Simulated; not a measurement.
**1T-CdCl2 bilayer (AA) in a perpendicular field**

What dipole does a perpendicular field induce in the 1T-CdCl2 bilayer (AA), and does the gap follow? A positive field points along +c.

Method: plane-wave DFT, PBE-D3(BJ), built-in PAW.

Most raw output is cut from this account.

## (1) The starting structure

The cell holds 6 atoms: 4 Cl and 2 Cd. Its edges and angles: a = 3.910 Å, b = 3.910 Å, c = 44.378 Å, α = 90.0°, β = 90.0°, γ = 120.0°. Regions: layer 1: 1T-CdCl2, 3 atoms (2 Cl and 1 Cd); layer 2: 1T-CdCl2, 3 atoms (2 Cl and 1 Cd). Vacuum lies along c.

Structure file:

```cif
data_structure
_symmetry_space_group_name_H-M 'P 1'
_symmetry_Int_Tables_number 1
_cell_length_a 3.9100
_cell_length_b 3.9100
_cell_length_c 44.3777
_cell_angle_alpha 90.000
_cell_angle_beta 90.000
_cell_angle_gamma 120.000
_cell_volume 587.56
loop_
_atom_site_label
_atom_site_type_symbol
_atom_site_fract_x
_atom_site_fract_y
_atom_site_fract_z
_atom_site_occupancy
Cl1 Cl 0.66667 0.33333 0.42476 1
Cd2 Cd 0.00000 0.00000 0.44492 1
Cl3 Cl 0.33333 0.66667 0.46507 1
Cl4 Cl 0.66667 0.33333 0.53493 1
Cd5 Cd 0.00000 0.00000 0.55508 1
Cl6 Cl 0.33333 0.66667 0.57524 1
```

## (2) Relaxation

The starting cell is a guess, so the in-plane lattice and the atoms are relaxed first, with the slab cut off from its images along the normal.

Input file input.yaml:

```yaml
crystal:
  lattice:
    - [3.91, 0.0, 0.0]
    - [-1.955, 3.3861593288, 0.0]
    - [0.0, 0.0, 44.3777087662]
  atoms:
    - { symbol: Cl, position: [0.6666666667, 0.3333333333, 0.4247628038] }
    - { symbol: Cd, position: [0.0, 0.0, 0.4449176792] }
    - { symbol: Cl, position: [0.3333333333, 0.6666666667, 0.4650725546] }
    - { symbol: Cl, position: [0.6666666667, 0.3333333333, 0.5349274454] }
    - { symbol: Cd, position: [0.0, 0.0, 0.5550823208] }
    - { symbol: Cl, position: [0.3333333333, 0.6666666667, 0.5752371962] }
  periodic: [true, true, false]
kpoints:
  mp_grid: { grid: [12, 12, 1] }
hamiltonian:
  xc: pbe
  dispersion: d3bj
scf:
  occupations: { method: fermi_dirac, width: 0.05 }
  convergence: { dr2_threshold: 1.0e-09 }
relax:
  f_tol: 0.004
  max_steps: 90
  cell: {}
output:
  write_potential: true
  write_density: true
  volumetric_format: npy
```

Started as:

```
> dft run input.yaml --threads 2 --pin off --max-ram 3072MiB --backend cpu --events-out ev --progress --plain --runs-dir out
```

It took 5.3 min on 2 threads of Intel Xeon at 2.50GHz (Skylake/Cascade Lake), shared host; peak memory 0.96 GiB.

The steps of the relaxation:

| step | energy less that of the first step (eV) | largest force component (eV/Å) | volume (Å³) |
| --- | --- | --- | --- |
| 1 | 0.0000 | 3.9292 | 587.56 |
| 2 | -2.6241 | 1.9626 | 603.34 |
| 3 | -3.4826 | 0.7823 | 603.23 |
| 4 | -3.6773 | 0.2624 | 600.87 |
| 5 | -3.7559 | 0.0814 | 594.69 |
| 6 | -3.7911 | 0.1188 | 579.27 |
| 7 | -3.8002 | 0.0911 | 568.74 |
| 8 | -3.8028 | 0.0024 | 569.90 |
| 9* | -3.8020 | 0.0024 | 569.90 |

Relaxation steps marked * repeat the geometry before them on a plane-wave basis chosen anew for their cell, so energy and pressure can jump there.

Forces are held to the 12 operations that the run works with; a distortion that breaks them can't arise in this run.

```
cell as run  before  after  change
      a (Å)   3.910  3.851  -1.5 %
      b (Å)   3.910  3.851  -1.5 %
```

The atoms that moved most (Å, along periodic axes as changes of fractional coordinates times the final cell, across vacuum about the mean position):

| atom | dx | dy | dz | length |
| --- | --- | --- | --- | --- |
| Cl1 | 0.000 | 0.000 | -1.052 | 1.052 |
| Cl6 | 0.000 | 0.000 | 1.052 | 1.052 |
| Cd2 | 0.000 | 0.000 | -0.493 | 0.493 |
| Cd5 | 0.000 | 0.000 | 0.493 | 0.493 |
| Cl3 | 0.000 | 0.000 | 0.058 | 0.058 |
| Cl4 | 0.000 | 0.000 | -0.058 | 0.058 |

The relaxed structure:

```xyz
6
Lattice="3.8508 0.0000 0.0000 -1.9254 3.3349 0.0000 0.0000 0.0000 44.3777" Properties=species:S:1:pos:R:3
Cl    1.9254    1.1116   17.7975
Cd    0.0000    0.0000   19.2515
Cl    0.0000    2.2233   20.6973
Cl    1.9254    1.1116   23.6804
Cd    0.0000    0.0000   25.1263
Cl    0.0000    2.2233   26.5802
```

Numbers from this step:

```yaml
gap_on_the_k_mesh: 3.763 eV
```

The lattice constant a goes from 3.910 to 3.851 Å.

## (3) Atoms held, field 0, start network

A sawtooth potential applies the field, turning back in the middle of the vacuum. With the dipole correction the typed value is the field outside the slab. The induced dipole is small, so the SCF threshold is tight.

The cell differs from the one that the last finished run ended in (c 44.378 → 26.783 Å).

Input file input.yaml:

```yaml
crystal:
  lattice:
    - [3.8508037389, 0.0, 0.0]
    - [-1.9254018695, 3.3348938629, 0.0]
    - [0.0, 0.0, 26.7826937755]
  atoms:
    - { symbol: Cl, position: [0.6666666667, 0.3333333333, 0.3360378936] }
    - { symbol: Cd, position: [0.0, 0.0, 0.3903246474] }
    - { symbol: Cl, position: [0.3333333333, 0.6666666667, 0.4443091021] }
    - { symbol: Cl, position: [0.6666666667, 0.3333333333, 0.5556908979] }
    - { symbol: Cd, position: [0.0, 0.0, 0.6096753526] }
    - { symbol: Cl, position: [0.3333333333, 0.6666666667, 0.6639621064] }
kpoints:
  mp_grid: { grid: [12, 12, 1] }
  band_path:
    path: [[0, 0, 0], [0.5, 0, 0], [0.33333333, 0.33333333, 0], [0, 0, 0]]
    npoints: 16
hamiltonian:
  xc: pbe
  dispersion: d3bj
scf:
  occupations: { method: fermi_dirac, width: 0.02585 }
  convergence: { dr2_threshold: 1.0e-10 }
efield:
  axis: 3
  dipole_correction: true
  ramp_position: 0.97
  ramp_width: 0.06
  amplitude: 0
output:
  dos: { projected: true, e_range: [-6, 5] }
  write_potential: true
  write_density: true
  volumetric_format: npy
  elf: true
```

Run time: 50 s. Hardware: 2 threads; peak memory 0.8 GiB.

Numbers from this step:

* dipole along the normal: -4.92e-6 e·Å
* gap along the path: 3.763 eV
* smallest direct gap along the path: 3.763 eV
* ionisation energy, upper face: 7.982 eV
* electron affinity, upper face: 4.220 eV
* gap, the smaller of path and mesh: 3.763 eV

Running mean over a fixed 2.5 Å (it still follows the layers) of the planar mean; the ramp of the sawtooth is left out. The electron's electrostatic potential energy less the Fermi level by z:

z (Å), electron's electrostatic potential energy less the Fermi level (eV) and a bar from the least value:
```
      3.5       6.06 ##############################
      4.0       6.06 ##############################
      4.5       6.06 ##############################
      5.0       6.06 ##############################
      5.5       6.06 ##############################
      6.0       6.05 ##############################
      6.5       5.99 ##############################
      7.0       5.70 #############################
      7.5       4.44 #########################
      8.0       2.40 ###################
      8.5       0.53 #############
      9.0      -1.35 ########
      9.5      -3.20 ##
     10.0      -3.88 
     10.5      -3.84 
     11.0      -3.89 
     11.5      -2.94 ###
     12.0      -1.03 #########
     12.5       0.72 ##############
     13.0       2.22 ##################
     13.5       2.67 ####################
     14.0       1.62 #################
     14.5       0.00 ############
     15.0      -1.89 ######
     15.5      -3.55 #
     16.0      -3.89 
     16.5      -3.85 
     17.0      -3.76 
     17.5      -2.46 ####
     18.0      -0.49 ##########
     18.5       1.30 ################
     19.0       3.31 ######################
     19.5       5.15 ###########################
     20.0       5.89 #############################
     20.5       6.03 ##############################
     21.0       6.05 ##############################
     21.5       6.06 ##############################
     22.0       6.06 ##############################
     22.5       6.06 ##############################
     23.0       6.06 ##############################
     23.5       6.06 ##############################
```

The density of states has structure finer than the step of the table below, so its rows give means over 0.25 eV, whole bins alone (the curve runs from -6 to 3.84 eV). Peaks (eV: height): -5.060: 19.4, -4.700: 12.7, -3.990: 9.38, -3.270: 19.3, -2.390: 12.8, -2.060: 49.7, 3.180: 10.2.

The density of states by energy, zero at the Fermi level of the run, which the smearing sets inside the gap; means over each step:

| energy (eV) | density of states (states/eV a cell) |
| --- | --- |
| -5.25 | 0.00307 |
| -5.00 | 9.53 |
| -4.75 | 4.96 |
| -4.50 | 2.49 |
| -4.25 | 4.27 |
| -4.00 | 4.75 |
| -3.75 | 4.69 |
| -3.50 | 6.73 |
| -3.25 | 10.4 |
| -3.00 | 8.00 |
| -2.75 | 5.52 |
| -2.50 | 6.50 |
| -2.25 | 9.85 |
| -2.00 | 20.5 |
| -1.75 | 0 |
| -1.50 | 0 |
| -1.25 | 0 |
| -1.00 | 0 |
| -0.75 | 0 |
| -0.50 | 0 |
| -0.25 | 0 |
| 0.00 | 0 |
| 0.25 | 0 |
| 0.50 | 0 |
| 0.75 | 0 |
| 1.00 | 0 |
| 1.25 | 0 |
| 1.50 | 0 |
| 1.75 | 0.00510 |
| 2.00 | 0.234 |
| 2.25 | 0.303 |
| 2.50 | 0.796 |
| 2.75 | 1.44 |
| 3.00 | 6.15 |
| 3.25 | 6.30 |
| 3.50 | 0.578 |

Projected DOS per atom over height of the atomic layer and energy from the Fermi level. Layers: Cl Cd Cl Cl Cd Cl from below.

Values in states/eV, 22 rows by 6 columns, each cell a mean:
```
0.03 0.12 0.03 0.03 0.12 0.03
0.53 2.04 0.53 0.53 2.04 0.53
0.13 0.46 0.13 0.13 0.46 0.13
0.03 0.12 0.03 0.03 0.12 0.03
0.01 0.02 0.01 0.01 0.02 0.01
0.00 0.00 0.00 0.00 0.00 0.00
0.00 0.00 0.00 0.00 0.00 0.00
0.00 0.00 0.00 0.00 0.00 0.00
0.00 0.00 0.00 0.00 0.00 0.00
0.00 0.00 0.00 0.00 0.00 0.00
0.00 0.00 0.00 0.00 0.00 0.00
0.00 0.00 0.00 0.00 0.00 0.00
0.55 0.07 0.58 0.58 0.07 0.55
3.55 0.41 3.48 3.48 0.41 3.55
1.49 0.06 1.21 1.21 0.06 1.49
2.16 0.07 2.10 2.10 0.07 2.16
1.51 0.07 1.61 1.61 0.07 1.51
1.02 0.06 1.11 1.11 0.06 1.02
0.65 0.13 0.64 0.64 0.13 0.65
1.30 1.14 1.48 1.48 1.14 1.30
0.03 0.03 0.04 0.04 0.03 0.03
0.00 0.00 0.00 0.00 0.00 0.00
```
Columns: height of the atomic layer (Å) from 9 to 17.8 (not evenly spaced); rows upwards: energy from the Fermi level (eV) from -5.96 to 3.76.

The electronic bands at the labelled points (eV, zero at the Fermi level of the run, which the smearing sets inside the gap):

| point | band 31 | band 32 | band 33 | band 34 | band 35 | band 36 | band 37 | band 38 |
| --- | --- | --- | --- | --- | --- | --- | --- | --- |
| Γ | -1.98 | -1.98 | -1.92 | -1.92 | 1.84 | 2.35 | 4.33 | 4.40 |
| halfway | -2.47 | -2.08 | -2.04 | -1.95 | 2.91 | 3.06 | 5.22 | 5.42 |
| M | -2.14 | -2.09 | -2.07 | -1.96 | 2.83 | 2.95 | 5.08 | 5.18 |
| halfway | -2.31 | -2.26 | -2.10 | -2.02 | 3.18 | 3.19 | 5.66 | 5.84 |
| K | -2.38 | -2.38 | -2.08 | -2.08 | 3.32 | 3.50 | 6.43 | 6.43 |
| halfway | -2.36 | -2.26 | -2.19 | -1.97 | 3.14 | 3.17 | 5.83 | 5.95 |
| Γ | -1.98 | -1.98 | -1.92 | -1.92 | 1.84 | 2.35 | 4.33 | 4.40 |

ELF in the ca plane at fractional y = 0.000, with atoms of Cd within 0.2 Å of it. It is the smooth field of the valence electrons, not physical close to the nuclei.

Values, 6 rows by 16 columns, each cell a mean:
```
0.00 0.00 0.00 0.00 0.00 0.00 0.02 0.09 0.47 0.43 0.08 0.01 0.02 0.11 0.53 0.37
0.00 0.00 0.00 0.00 0.00 0.02 0.21 0.34 0.18 0.18 0.35 0.11 0.17 0.32 0.18 0.18
0.00 0.00 0.00 0.00 0.00 0.07 0.49 0.71 0.24 0.29 0.71 0.24 0.37 0.69 0.19 0.36
0.00 0.00 0.00 0.00 0.00 0.06 0.43 0.65 0.20 0.24 0.65 0.21 0.33 0.62 0.16 0.30
0.00 0.00 0.00 0.00 0.00 0.01 0.12 0.21 0.24 0.22 0.21 0.06 0.10 0.20 0.26 0.20
0.00 0.00 0.00 0.00 0.00 0.00 0.01 0.09 0.56 0.51 0.07 0.01 0.01 0.12 0.62 0.43
```
Columns run along c (16.0 Å, from fractional 0.06 to 0.66 of the cell), rows up along a (3.9 Å). Atoms in or near the plane, at fractional coordinates: Cd at (0.39, 0.00), Cd at (0.61, 0.00).

Valence density in the ca plane at fractional y = 0.000, with atoms of Cd within 0.2 Å of it. It is the smooth field of the valence electrons, not physical close to the nuclei.

Ten steps, logarithmic in the rise over the least value, from '0' (0 e/Å³) to '9' (23 e/Å³), each cell a mean:
```
00000000000000000000014898520000000001479862
00000000000000000000012565310000000001246531
00000000000000000000011122111000000001112211
00000000000000000001111000111100000111110011
00000000000000000001111000111110000111100011
00000000000000000001111000111100000111100011
00000000000000000000111111111100000011111111
00000000000000000000011343210000000001134321
00000000000000000000013687410000000001368752
00000000000000000000015899620000000001489973
```
Columns run along c (16.0 Å, from fractional 0.06 to 0.66 of the cell), rows up along a (3.9 Å). Atoms in or near the plane, at fractional coordinates: Cd at (0.39, 0.00), Cd at (0.61, 0.00).

Electrostatic potential energy in the ca plane at fractional y = 0.000, with atoms of Cd within 0.2 Å of it. With pseudopotentials it is smooth inside the atoms' cores, unlike the true potential.

Values in eV, 6 rows by 16 columns, each cell a mean:
```
  5   5   5   5   5   5   4   0 -22 -20   1   4   4  -2 -24 -18
  5   5   5   5   5   5   4   2  -6  -5   2   4   4   1  -7  -4
  5   5   5   5   5   5   4   1   2   2   1   4   4   1   2   1
  5   5   5   5   5   5   4   1   1   1   1   4   4   1   1   1
  5   5   5   5   5   5   4   2 -11 -10   2   4   4   1 -13  -8
  5   5   5   5   5   5   4   0 -24 -22   1   4   4  -3 -25 -20
```
Columns run along c (16.0 Å, from fractional 0.06 to 0.66 of the cell; values clipped at the 3rd and 97th percentile), rows up along a (3.9 Å). Atoms in or near the plane, at fractional coordinates: Cd at (0.39, 0.00), Cd at (0.61, 0.00).

The gap is 3.76 eV, with the valence edge 7.98 eV and the conduction edge 4.22 eV under the upper vacuum level.

## (4) Atoms held, field 0.1 V/Å

input.yaml, as its differences from that of step 3:

```diff
@@ -26,7 +26,6 @@
   dipole_correction: true
-  ramp_position: 0.97
-  ramp_width: 0.06
-  amplitude: 0
+  ramp_position: 0.9522
+  ramp_width: 0.0956
+  amplitude: 0.1
 output:
-  dos: { projected: true, e_range: [-6, 5] }
   write_potential: true
@@ -34,2 +33 @@
   volumetric_format: npy
-  elf: true
```

Wall time 55 s (2 threads); peak memory 0.69 GiB; 1.8 min of CPU time.

The dipole is 0.0563 e·Å, and the gap 3.668 eV.

## (5) Single point, field -0.1 V/Å

input.yaml, as its differences from that of step 4:

```diff
@@ -28,3 +28,3 @@
   ramp_width: 0.0956
-  amplitude: 0.1
+  amplitude: -0.1
 output:
```

Run time: 55 s. Hardware: 2 threads; peak memory 0.69 GiB; 1.8 min of CPU time.

The dipole is -0.0563 e·Å, and the gap 3.668 eV.

## (6) Atoms held, field 0.2 V/Å

input.yaml, as its differences from that of step 5:

```diff
@@ -28,3 +28,3 @@
   ramp_width: 0.0956
-  amplitude: -0.1
+  amplitude: 0.2
 output:
```

The job ended after 57 s (2 threads; peak memory 0.69 GiB; 1.9 min of CPU time).

The dipole is 0.113 e·Å, and the gap 3.517 eV.

## (7) Single point, field 0.3 V/Å

input.yaml, as its differences from that of step 6:

```diff
@@ -26,5 +26,5 @@
   dipole_correction: true
-  ramp_position: 0.9522
-  ramp_width: 0.0956
-  amplitude: 0.2
+  ramp_position: 0.9495
+  ramp_width: 0.1009
+  amplitude: 0.3
 output:
```

It took 54 s on 2 threads; peak memory 0.68 GiB.

The dipole is 0.169 e·Å, and the gap 3.342 eV.

## (8) Response, atoms held

This step: plane-wave DFT, PBE-D3(BJ), built-in PAW; response to a field along the normal, atoms held.

The dipoles give the slope, and the difference of two potentials shows where the field is screened.

This step gave:

```
equivalent conductor thickness p/(ε₀AE) : 7.938 Å
distance between the outer atoms        : 8.783 Å
```

Table of dipole of the cell by applied field:

```
applied field (V/Å)  dipole of the cell (e·Å)
             -0.100                   -0.0563
              0.000                   -4.9e-6
              0.100                    0.0563
              0.200                     0.113
              0.300                     0.169
```

Local field over the applied field, running mean. From the potentials at -0.1 and 0.1 V/Å; running mean over 2.8 Å. Table of local field over applied field by z:

```csv
z (Å),local field over applied field
4.5,1.000
5.0,0.998
5.5,0.994
6.0,0.981
6.5,0.945
7.0,0.862
7.5,0.735
8.0,0.589
8.5,0.447
9.0,0.329
9.5,0.246
10.0,0.203
10.5,0.193
11.0,0.210
11.5,0.259
12.0,0.335
12.5,0.416
13.0,0.467
13.5,0.478
14.0,0.450
14.5,0.382
15.0,0.300
15.5,0.233
16.0,0.199
16.5,0.194
17.0,0.217
17.5,0.277
18.0,0.376
18.5,0.507
19.0,0.653
19.5,0.794
20.0,0.904
20.5,0.965
21.0,0.989
21.5,0.997
22.0,0.999
22.5,1.000
```

Electrons, planar mean, per unit field. The induced electron density by z:

z (Å), induced electron density (e/Å³ per V/Å) and a bar from the least value:
```
      4.5    0.00000 ###############
      5.0    0.00000 ###############
      5.5    0.00002 ###############
      6.0    0.00006 ###############
      6.5    0.00020 ################
      7.0    0.00061 ##################
      7.5    0.00168 #######################
      8.0    0.00327 ##############################
      8.5    0.00257 ###########################
      9.0    0.00088 ###################
      9.5   -0.00017 ##############
     10.0   -0.00078 ############
     10.5    0.00011 ################
     11.0    0.00079 ###################
     11.5   -0.00007 ###############
     12.0   -0.00117 ##########
     12.5   -0.00280 ##
     13.0   -0.00212 #####
     13.5    0.00062 ##################
     14.0    0.00291 ############################
     14.5    0.00207 #########################
     15.0    0.00055 ##################
     15.5   -0.00045 #############
     16.0   -0.00063 ############
     16.5    0.00038 #################
     17.0    0.00077 ###################
     17.5   -0.00028 ##############
     18.0   -0.00153 ########
     18.5   -0.00333 
     19.0   -0.00262 ###
     19.5   -0.00111 ##########
     20.0   -0.00038 #############
     20.5   -0.00012 ###############
     21.0   -0.00003 ###############
     21.5   -0.00001 ###############
     22.0    0.00000 ###############
     22.5    0.00000 ###############
```

The smaller of the gaps on the path and on the k-mesh, counted as 0 under 0.03 eV; in a wide-gap layer a fall can come from a state in the tilted vacuum. Table of gap by applied field:

| applied field (V/Å) | gap (eV) |
| --- | --- |
| -0.100 | 3.67 |
| 0.000 | 3.76 |
| 0.100 | 3.67 |
| 0.200 | 3.52 |
| 0.300 | 3.34 |

By hand: between -0.1 and 0.1 V/Å the dipole changes by 0.1127 e·Å, a slope of 0.5634 e·Å²/V. A perfect conductor of thickness t has p = ε₀AEt, so t = 180.95 × 0.5634 / 12.842 = 7.94 Å (e/ε₀ = 180.95 V·Å, A in Å²).

The induced dipole is that of a conductor 7.94 Å thick.

## (9) Outcome

| Item | Value |
| --- | --- |
| gap without field | 3.76 eV |
| ionisation energy, upper face | 7.98 eV |
| electron affinity, upper face | 4.22 eV |
| equivalent conductor thickness, atoms held | 7.94 Å |

In words: The induced dipole equals that of a perfect conductor 7.94 Å thick, while the outer atoms lie 8.78 Å apart; an out-of-plane ε follows only once a thickness t is chosen, by 1 − 1/ε = 7.94 Å / t. The gap goes from 3.76 eV to 3.34 eV at 0.3 V/Å. In a field the lowest empty level of a wide-gap layer can be a state in the vacuum, whose place depends on the cell. With the field reversed the gap is 3.67 eV at -0.1 V/Å. Semilocal functionals give gaps that are too small, and excitons are not included. Spin-orbit coupling is left out, which matters for the bands of elements this heavy.

[Logs are printed without paths, hosts, clocks, repeated set-up lines and the standing remarks that a program may print on its own settings, such as how far it seeks lower states.]

[Hosts, paths, dates, database ids (printed as entryN), source tags and the programs' standing remarks are cut or masked in the printed files.]

[Maps of the electrostatic potential energy from the program leave out the sawtooth potential of an applied field or a dipole correction, so their vacuum need not be flat; planar profiles and work functions include it.]

[The density of states shown here was stored with 400 of the rows of the run's finer table, so its peaks can read low, often by over a quarter, or be missed, and its means over a window can be off by a tenth or more.]
